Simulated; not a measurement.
# Blue phosphorene bilayer (AB) in a perpendicular field

What dipole does a perpendicular field induce in the blue phosphorene bilayer (AB), and does the gap follow? A positive field points along +c.

Program: an electronic-structure code. Level of theory: plane-wave DFT, PBE-D3(BJ), built-in PAW, in the first sound run; inputs show where later runs differ. Results are calculated unless marked as measured.

This is a report of a sequence of runs, with most program output left out.

## 1. The starting structure

The cell holds 4 atoms: 4 P. Cell: a = 3.280 Å, b = 3.280 Å, c = 23.680 Å, α = 90.0°, β = 90.0°, γ = 120.0°. Regions: layer 1: blue phosphorene, 2 atoms (2 P); layer 2: blue phosphorene, 2 atoms (2 P). Vacuum lies along c.

## 2. Relaxation

The starting cell is a guess, so the in-plane lattice and the atoms are relaxed first, with the slab cut off from its images along the normal. The program lengthens the vector along the normal by itself, so c and the volume that it reports differ from the typed ones.

Contents of input.yaml:

```yaml
crystal:
  lattice:
    - [3.28, 0.0, 0.0]
    - [-1.64, 2.8405633244, 0.0]
    - [0.0, 0.0, 23.68]
  atoms:
    - { symbol: P, position: [0.6666666667, 0.3333333333, 0.3800675676] }
    - { symbol: P, position: [0.3333333333, 0.6666666667, 0.4324324324] }
    - { symbol: P, position: [0.0, 0.0, 0.5675675676] }
    - { symbol: P, position: [0.6666666667, 0.3333333333, 0.6199324324] }
  periodic: [true, true, false]
kpoints:
  mp_grid: { grid: [12, 12, 1] }
hamiltonian:
  xc: pbe
  dispersion: d3bj
scf:
  occupations: { method: fermi_dirac, width: 0.05 }
  convergence: { dr2_threshold: 1.0e-09 }
relax:
  f_tol: 0.004
  max_steps: 90
  cell: {}
output:
  write_potential: true
  write_density: true
  volumetric_format: npy
```

The run is started by

```console
$ dft run input.yaml --threads 2 --pin off --max-ram 3072MiB --backend cpu --events-out ev --progress --plain --runs-dir out
```

Run time: 34 s. Hardware: 2 threads of Intel Xeon 6975P-C (Granite Rapids), shared host; peak memory 0.6 GiB; 28 s of CPU time.

The steps of the relaxation:

| step | energy less that of the first step (eV) | largest force component (eV/Å) | volume (Å³) |
| --- | --- | --- | --- |
| 1 | 0.0000 | 0.0609 | 327.59 |
| 2 | -0.0045 | 0.1135 | 323.91 |
| 3 | -0.0049 | 0.0999 | 322.33 |
| 4 | -0.0056 | 0.0062 | 322.92 |
| 5 | -0.0056 | 0.0027 | 323.06 |
| 6* | -0.0055 | 0.0028 | 323.06 |

Relaxation steps marked * repeat the geometry before them on a plane-wave basis chosen anew for their cell, so energy and pressure can jump there.

Forces are held to the 12 operations that the run works with; a distortion that breaks them can't arise in this run.

| cell as run | before | after | change |
| --- | --- | --- | --- |
| a (Å) | 3.280 | 3.257 | -0.7 % |
| b (Å) | 3.280 | 3.257 | -0.7 % |

The atoms that moved most (Å, along periodic axes as changes of fractional coordinates times the final cell, across vacuum about the mean position):

| atom | dx | dy | dz | length |
| --- | --- | --- | --- | --- |
| P4 | 0.000 | 0.000 | 0.072 | 0.072 |
| P1 | 0.000 | 0.000 | -0.072 | 0.072 |
| P2 | 0.000 | 0.000 | -0.069 | 0.069 |
| P3 | 0.000 | 0.000 | 0.069 | 0.069 |

The lattice constant a goes from 3.280 to 3.257 Å.

## 3. Single point, field 0

A sawtooth potential applies the field, turning back in the middle of the vacuum. With the dipole correction the typed value is the field outside the slab. The induced dipole is small, so the SCF threshold is tight.

The cell differs from the one that the last finished run ended in (c 35.160 → 23.823 Å).

Contents of input.yaml:

```yaml
crystal:
  lattice:
    - [3.2572614148, 0.0, 0.0]
    - [-1.6286307074, 2.820871132, 0.0]
    - [0.0, 0.0, 23.8234973553]
  atoms:
    - { symbol: P, position: [0.6666666667, 0.3333333333, 0.3777782861] }
    - { symbol: P, position: [0.3333333333, 0.6666666667, 0.4299479883] }
    - { symbol: P, position: [0.0, 0.0, 0.5700520117] }
    - { symbol: P, position: [0.6666666667, 0.3333333333, 0.6222217139] }
kpoints:
  mp_grid: { grid: [18, 18, 1] }
  band_path:
    path: [[0, 0, 0], [0.5, 0, 0], [0.33333333, 0.33333333, 0], [0, 0, 0]]
    npoints: 16
hamiltonian:
  xc: pbe
  dispersion: d3bj
scf:
  occupations: { method: fermi_dirac, width: 0.02585 }
  convergence: { dr2_threshold: 1.0e-10 }
efield:
  axis: 3
  dipole_correction: true
  ramp_position: 0.97
  ramp_width: 0.06
  amplitude: 0
output:
  dos: { projected: true, e_range: [-6, 5] }
  bader: true
  write_potential: true
  write_density: true
  volumetric_format: npy
  elf: true
```

Wall time 42 s (2 threads); peak memory 0.51 GiB; 47 s of CPU time.

Numbers from this step:

| Item | Value |
| --- | --- |
| gap on the k-mesh | 1.173 eV |
| dipole along the normal | -1.25e-6 e·Å |
| gap along the path | 1.159 eV |
| smallest direct gap along the path | 1.707 eV |
| ionisation energy, upper face | 5.624 eV |
| electron affinity, upper face | 4.465 eV |
| gap, the smaller of path and mesh | 1.159 eV |

Running mean over a fixed 2.5 Å (it still follows the layers) of the planar mean; the ramp of the sawtooth is left out. The electron's electrostatic potential energy less the Fermi level by z:

| z (Å) | electron's electrostatic potential energy less the Fermi level (eV) |
| --- | --- |
| 3.0 | 5.02 |
| 3.5 | 5.02 |
| 4.0 | 5.02 |
| 4.5 | 5.02 |
| 5.0 | 5.02 |
| 5.5 | 5.01 |
| 6.0 | 4.97 |
| 6.5 | 4.81 |
| 7.0 | 4.19 |
| 7.5 | 2.00 |
| 8.0 | -1.43 |
| 8.5 | -4.51 |
| 9.0 | -7.76 |
| 9.5 | -10.1 |
| 10.0 | -9.20 |
| 10.5 | -6.09 |
| 11.0 | -3.14 |
| 11.5 | -0.298 |
| 12.0 | 0.840 |
| 12.5 | -1.28 |
| 13.0 | -4.13 |
| 13.5 | -7.25 |
| 14.0 | -9.93 |
| 14.5 | -9.55 |
| 15.0 | -6.59 |
| 15.5 | -3.46 |
| 16.0 | -0.199 |
| 16.5 | 3.01 |
| 17.0 | 4.51 |
| 17.5 | 4.90 |
| 18.0 | 4.99 |
| 18.5 | 5.01 |
| 19.0 | 5.02 |
| 19.5 | 5.02 |
| 20.0 | 5.02 |
| 20.5 | 5.02 |

The density of states has structure finer than the step of the table below, so its rows give means over 0.25 eV, whole bins alone (the curve runs from -6 to 2.52 eV). Peaks (eV: height): -5.340: 3.81, -4.920: 4.07, -2.170: 4.57, -1.670: 5.69, -0.620: 7.93, 0.970: 4.68, 2.130: 4.07.

Table of density of states by energy, zero at the Fermi level of the run, which the smearing sets inside the gap; means over each step:

| energy (eV) | density of states (states/eV a cell) |
| --- | --- |
| -5.75 | 0.672 |
| -5.50 | 1.98 |
| -5.25 | 2.47 |
| -5.00 | 3.28 |
| -4.75 | 2.46 |
| -4.50 | 2.09 |
| -4.25 | 2.00 |
| -4.00 | 2.34 |
| -3.75 | 2.97 |
| -3.50 | 2.83 |
| -3.25 | 1.74 |
| -3.00 | 1.18 |
| -2.75 | 2.05 |
| -2.50 | 2.16 |
| -2.25 | 2.68 |
| -2.00 | 3.31 |
| -1.75 | 4.12 |
| -1.50 | 1.46 |
| -1.25 | 0.935 |
| -1.00 | 0.792 |
| -0.75 | 2.15 |
| -0.50 | 0.468 |
| -0.25 | 0 |
| 0.00 | 0 |
| 0.25 | 0 |
| 0.50 | 0.0630 |
| 0.75 | 0.765 |
| 1.00 | 1.89 |
| 1.25 | 2.60 |
| 1.50 | 2.73 |
| 1.75 | 2.28 |
| 2.00 | 2.90 |
| 2.25 | 2.87 |

Projected DOS per atom over height of the atomic layer and energy from the Fermi level. Layers: P P P P from below.

Ten even steps from '_' (0.00 states/eV) to '@' (0.89 states/eV), each cell a mean:
```
++****++
**####**
********
++++++++
::::::::
________
________
________
==++++==
::::::::
********
@@@@@@@@
##****##
**++++**
--------
########
########
++++++++
********
%%####%%
++****++
........
```
Columns: height of the atomic layer (Å) from 9 to 14.8 (not evenly spaced); rows upwards: energy from the Fermi level (eV) from -5.96 to 2.5.

Electronic bands along the path, in eV, zero at the Fermi level of the run, which the smearing sets inside the gap:

| point | band 7 | band 8 | band 9 | band 10 | band 11 | band 12 | band 13 | band 14 |
| --- | --- | --- | --- | --- | --- | --- | --- | --- |
| Γ | -1.23 | -1.23 | -1.23 | -0.76 | 2.76 | 2.76 | 2.77 | 2.85 |
| halfway | -2.62 | -2.58 | -1.72 | -0.71 | 1.10 | 1.24 | 3.64 | 4.10 |
| M | -3.45 | -3.41 | -2.88 | -2.24 | 0.76 | 0.96 | 1.75 | 2.92 |
| halfway | -3.77 | -3.74 | -2.73 | -2.24 | 1.39 | 2.18 | 2.99 | 3.14 |
| K | -3.01 | -2.98 | -2.98 | -2.82 | 0.96 | 0.96 | 3.68 | 4.36 |
| halfway | -3.93 | -3.89 | -1.61 | -0.74 | 2.17 | 2.67 | 3.07 | 3.19 |
| Γ | -1.23 | -1.23 | -1.23 | -0.76 | 2.76 | 2.76 | 2.77 | 2.85 |

Valence density in the ca plane at fractional y = 0.333, with atoms of P within 0.2 Å of it. It is the smooth field of the valence electrons, not physical close to the nuclei.

Ten even steps from '0' (0.00 e/Å³) to '9' (0.73 e/Å³), each cell a mean:
```
00000000000136787532100001246887521000000000
00000000000378568521000000136866952000000000
00000000001388237521000000136623962000000000
00000000000278678521000000136867951000000000
00000000000135787532100001246776521000000000
00000000000012345553210012455543110000000000
00000000000001234554210013455421100000000000
00000000000012345543200012455543210000000000
```
Columns run along c (16.0 Å, from fractional 0.16 to 0.83 of the cell), rows up along a (3.3 Å). Atoms in or near the plane, at fractional coordinates: P at (0.38, 0.67), P at (0.62, 0.67).

Electrostatic potential energy in the ca plane at fractional y = 0.333, with atoms of P within 0.2 Å of it. With pseudopotentials it is smooth inside the atoms' cores, unlike the true potential.

Ten even steps from '0' (-55 eV) to '9' (4 eV), each cell a mean:
```
99999999999987557899999999988755799999999999
99999999999972004899999999987200389999999999
99999999999960002799999999986000279999999999
99999999999972014899999999987300489999999999
99999999999987667889999999988766899999999999
99999999999999888888999999888888999999999999
99999999999999998778999998878899999999999999
99999999999999888888999999888888999999999999
```
Columns run along c (16.0 Å, from fractional 0.16 to 0.83 of the cell; values clipped at the 3rd and 97th percentile), rows up along a (3.3 Å). Atoms in or near the plane, at fractional coordinates: P at (0.38, 0.67), P at (0.62, 0.67).

ELF in the ca plane at fractional y = 0.333, with atoms of P within 0.2 Å of it. It is the smooth field of the valence electrons, not physical close to the nuclei.

Values, 5 rows by 16 columns, each cell a mean:
```
0.00 0.00 0.07 0.57 0.88 0.63 0.55 0.19 0.06 0.32 0.66 0.71 0.84 0.32 0.02 0.00
0.00 0.00 0.16 0.80 0.92 0.11 0.39 0.05 0.01 0.13 0.38 0.37 0.95 0.55 0.04 0.00
0.00 0.00 0.07 0.59 0.89 0.62 0.55 0.19 0.05 0.30 0.65 0.69 0.85 0.33 0.02 0.00
0.00 0.00 0.01 0.09 0.31 0.50 0.64 0.55 0.19 0.67 0.61 0.41 0.23 0.04 0.00 0.00
0.00 0.00 0.01 0.08 0.28 0.48 0.64 0.57 0.19 0.68 0.60 0.39 0.20 0.03 0.00 0.00
```
Columns run along c (16.0 Å, from fractional 0.16 to 0.83 of the cell), rows up along a (3.3 Å). Atoms in or near the plane, at fractional coordinates: P at (0.38, 0.67), P at (0.62, 0.67).

The gap is 1.16 eV, with the valence edge 5.62 eV and the conduction edge 4.46 eV under the upper vacuum level.

## 4. Atoms held, field 0.1 V/Å

Changes to input.yaml since step 3:

```diff
@@ -26,6 +26,4 @@
   ramp_width: 0.06
-  amplitude: 0
+  amplitude: 0.1
 output:
-  dos: { projected: true, e_range: [-6, 5] }
-  bader: true
   write_potential: true
@@ -33,2 +31 @@
   volumetric_format: npy
-  elf: true
```

Run time: 14 s. Hardware: 2 threads; peak memory 0.47 GiB.

The dipole is 0.0386 e·Å, and the gap 1.155 eV.

## 5. Atoms held, field -0.1 V/Å

Changes to input.yaml since step 4:

```diff
@@ -26,3 +26,3 @@
   ramp_width: 0.06
-  amplitude: 0.1
+  amplitude: -0.1
 output:
```

Wall time 13 s (2 threads); peak memory 0.48 GiB; 14 s of CPU time.

The dipole is -0.0386 e·Å, and the gap 1.155 eV.

## 6. Atoms held, field 0.5 V/Å

Changes to input.yaml since step 5:

```diff
@@ -26,3 +26,3 @@
   ramp_width: 0.06
-  amplitude: -0.1
+  amplitude: 0.5
 output:
```

Elapsed: 14 s, on 2 threads; peak memory 0.47 GiB; 15 s of CPU time.

The dipole is 0.193 e·Å, and the gap 1.062 eV.

## 7. Single point, field -0.3 V/Å

Changes to input.yaml since step 6:

```diff
@@ -26,4 +26,6 @@
   ramp_width: 0.06
-  amplitude: 0.5
+  amplitude: -0.3
 output:
+  dos: { projected: true, e_range: [-6, 5] }
+  bader: true
   write_potential: true
@@ -31 +33,2 @@
   volumetric_format: npy
+  elf: true
```

The job ended after 36 s (2 threads; peak memory 0.48 GiB).

The dipole is -0.116 e·Å, and the gap 1.122 eV.

## 8. Response, atoms held

This step: plane-wave DFT, PBE-D3(BJ), built-in PAW; response to a field along the normal, atoms held.

The dipoles give the slope, and the difference of two potentials shows where the field is screened.

This step gave:

- equivalent conductor thickness p/(ε₀AE): 7.595 Å
- distance between the outer atoms: 5.823 Å

Dipole of the cell against applied field:

| applied field (V/Å) | dipole of the cell (e·Å) |
| --- | --- |
| -0.300 | -0.116 |
| -0.100 | -0.0386 |
| 0.000 | -1.2e-6 |
| 0.100 | 0.0386 |
| 0.500 | 0.193 |

Local field over the applied field, running mean. From the potentials at -0.1 and 0.1 V/Å; running mean over 2.5 Å. Local field over applied field against z:

z (Å), local field over applied field and a bar:
```
      4.5      0.997 ##############################
      5.0      0.992 ##############################
      5.5      0.980 #############################
      6.0      0.949 ############################
      6.5      0.880 ##########################
      7.0      0.757 ######################
      7.5      0.592 #################
      8.0      0.417 ###########
      8.5      0.246 ######
      9.0      0.118 ##
      9.5      0.058 
     10.0      0.065 
     10.5      0.123 ##
     11.0      0.205 #####
     11.5      0.261 #######
     12.0      0.272 #######
     12.5      0.247 ######
     13.0      0.176 ####
     13.5      0.097 #
     14.0      0.055 
     14.5      0.072 #
     15.0      0.156 ###
     15.5      0.304 ########
     16.0      0.479 #############
     16.5      0.653 ###################
     17.0      0.807 ########################
     17.5      0.910 ###########################
     18.0      0.963 #############################
     18.5      0.986 ##############################
     19.0      0.995 ##############################
     19.5      0.998 ##############################
```

Electrons, planar mean, per unit field. Induced electron density against z:

z (Å), induced electron density (e/Å³ per V/Å) and a bar from the least value:
```
      4.5    0.00001 ###############
      5.0    0.00004 ###############
      5.5    0.00010 ################
      6.0    0.00025 ################
      6.5    0.00063 ##################
      7.0    0.00143 #####################
      7.5    0.00276 ###########################
      8.0    0.00335 ##############################
      8.5    0.00142 #####################
      9.0    0.00088 ###################
      9.5    0.00039 #################
     10.0   -0.00080 ###########
     10.5   -0.00057 #############
     11.0   -0.00188 #######
     11.5   -0.00160 ########
     12.0    0.00037 #################
     12.5    0.00203 ########################
     13.0    0.00134 #####################
     13.5    0.00058 ##################
     14.0    0.00061 ##################
     14.5   -0.00082 ###########
     15.0   -0.00076 ############
     15.5   -0.00227 #####
     16.0   -0.00338 
     16.5   -0.00226 #####
     17.0   -0.00108 ##########
     17.5   -0.00046 #############
     18.0   -0.00018 ##############
     18.5   -0.00007 ###############
     19.0   -0.00002 ###############
     19.5   -0.00001 ###############
```

The smaller of the gaps on the path and on the k-mesh, counted as 0 under 0.03 eV. Gap against applied field:

| applied field (V/Å) | gap (eV) |
| --- | --- |
| -0.300 | 1.12 |
| -0.100 | 1.15 |
| 0.000 | 1.16 |
| 0.100 | 1.15 |
| 0.500 | 1.06 |

By hand: between -0.1 and 0.1 V/Å the dipole changes by 0.07714 e·Å, a slope of 0.3857 e·Å²/V. A perfect conductor of thickness t has p = ε₀AEt, so t = 180.95 × 0.3857 / 9.188 = 7.60 Å (e/ε₀ = 180.95 V·Å, A in Å²).

The induced dipole is that of a conductor 7.60 Å thick.

## 9. Same geometry, cutoff 420 eV, functional LDA

This step: plane-wave DFT, LDA, built-in PAW.

The geometry is kept and the functional is LDA; other changes against the main runs: SCF threshold 1.0e-10 → 1.0e-09 eV, k-mesh 18×18×1 → 6×6×1 and no dispersion term, which doesn't act on the electrons.

Contents of input.yaml:

```yaml
crystal:
  lattice:
    - [3.2572614148, 0.0, 0.0]
    - [-1.6286307074, 2.820871132, 0.0]
    - [0.0, 0.0, 23.8234973553]
  atoms:
    - { symbol: P, position: [0.6666666667, 0.3333333333, 0.3777782861] }
    - { symbol: P, position: [0.3333333333, 0.6666666667, 0.4299479883] }
    - { symbol: P, position: [0.0, 0.0, 0.5700520117] }
    - { symbol: P, position: [0.6666666667, 0.3333333333, 0.6222217139] }
kpoints:
  mp_grid: { grid: [6, 6, 1] }
hamiltonian:
  xc: lda
scf:
  occupations: { method: fermi_dirac, width: 0.02585 }
  convergence: { dr2_threshold: 1.0e-09 }
efield:
  axis: 3
  dipole_correction: true
  ramp_position: 0.97
  ramp_width: 0.06
  amplitude: 0.1
output:
  write_potential: true
  write_density: true
  volumetric_format: npy
```

The job ended after 2.5 s (2 threads; peak memory 0.36 GiB; 2.3 s of CPU time).

This step gave:

```
dipole along the normal : 0.03909 e·Å
```

The dipole is 0.0391 e·Å.

## 10. Same geometry, cutoff 420 eV, functional LDA (run 2)

The same run in the opposite field.

Changes to input.yaml since step 9:

```diff
@@ -22,3 +22,3 @@
   ramp_width: 0.06
-  amplitude: 0.1
+  amplitude: -0.1
 output:
```

Wall time 2.7 s (2 threads); peak memory 0.37 GiB; 2.2 s of CPU time.

The dipole is -0.0391 e·Å.

## 11. Response at this level

This step: plane-wave DFT, LDA, built-in PAW; response to a field along the normal, atoms held.

The two signs of the field give the slope at this level.

Numbers from this step:

```
equivalent conductor thickness p/(ε₀AE) : 7.698 Å
```

The induced dipole is that of a conductor 7.70 Å thick.

## 12. Same geometry, cutoff 420 eV, functional PBE

This step: plane-wave DFT, PBE, built-in PAW.

The geometry is kept and the functional is PBE; other changes against the main runs: SCF threshold 1.0e-10 → 1.0e-09 eV, k-mesh 18×18×1 → 6×6×1 and no dispersion term, which doesn't act on the electrons.

Changes to input.yaml since step 10:

```diff
@@ -13,3 +13,3 @@
 hamiltonian:
-  xc: lda
+  xc: pbe
 scf:
@@ -22,3 +22,3 @@
   ramp_width: 0.06
-  amplitude: -0.1
+  amplitude: 0.1
 output:
```

The job ended after 2.6 s (2 threads; peak memory 0.38 GiB).

The dipole is 0.0387 e·Å.

## 13. Same geometry, cutoff 420 eV, functional PBE (run 2)

Changes to input.yaml since step 12:

```diff
@@ -22,3 +22,3 @@
   ramp_width: 0.06
-  amplitude: 0.1
+  amplitude: -0.1
 output:
```

Wall time 2.5 s (2 threads); peak memory 0.37 GiB; 2.3 s of CPU time.

The dipole is -0.0387 e·Å.

## 14. Response at this level

This step: plane-wave DFT, PBE, built-in PAW; response to a field along the normal, atoms held.

The induced dipole is that of a conductor 7.62 Å thick.

## 15. Same geometry, cutoff 500 eV, functional r2SCAN

This step: plane-wave DFT, r2SCAN, built-in PAW.

The geometry is kept and the functional is r2SCAN; other changes against the main runs: SCF threshold 1.0e-10 → 1.0e-09 eV, cutoff 420 → 500, k-mesh 18×18×1 → 6×6×1 and no dispersion term, which doesn't act on the electrons.

Changes to input.yaml since step 13:

```diff
@@ -13,3 +13,3 @@
 hamiltonian:
-  xc: pbe
+  xc: r2scan
 scf:
@@ -22,3 +22,3 @@
   ramp_width: 0.06
-  amplitude: -0.1
+  amplitude: 0.1
 output:
```

Run time: 7 s. Hardware: 2 threads; peak memory 0.66 GiB; 7 s of CPU time.

The dipole is 0.0381 e·Å.

## 16. Same geometry, cutoff 500 eV, functional r2SCAN (run 2)

Changes to input.yaml since step 15:

```diff
@@ -22,3 +22,3 @@
   ramp_width: 0.06
-  amplitude: 0.1
+  amplitude: -0.1
 output:
```

The job ended after 6.5 s (2 threads; peak memory 0.68 GiB).

The dipole is -0.0381 e·Å.

(Continued in part 2 of 2.)

[Logs are printed without paths, hosts, clocks, repeated set-up lines and the standing remarks that a program may print on its own settings, such as how far it seeks lower states.]

[Hosts, paths, dates, database ids (printed as entryN), source tags and the programs' standing remarks are cut or masked in the printed files.]

[Maps of the electrostatic potential energy from the program leave out the sawtooth potential of an applied field or a dipole correction, so their vacuum need not be flat; planar profiles and work functions include it.]
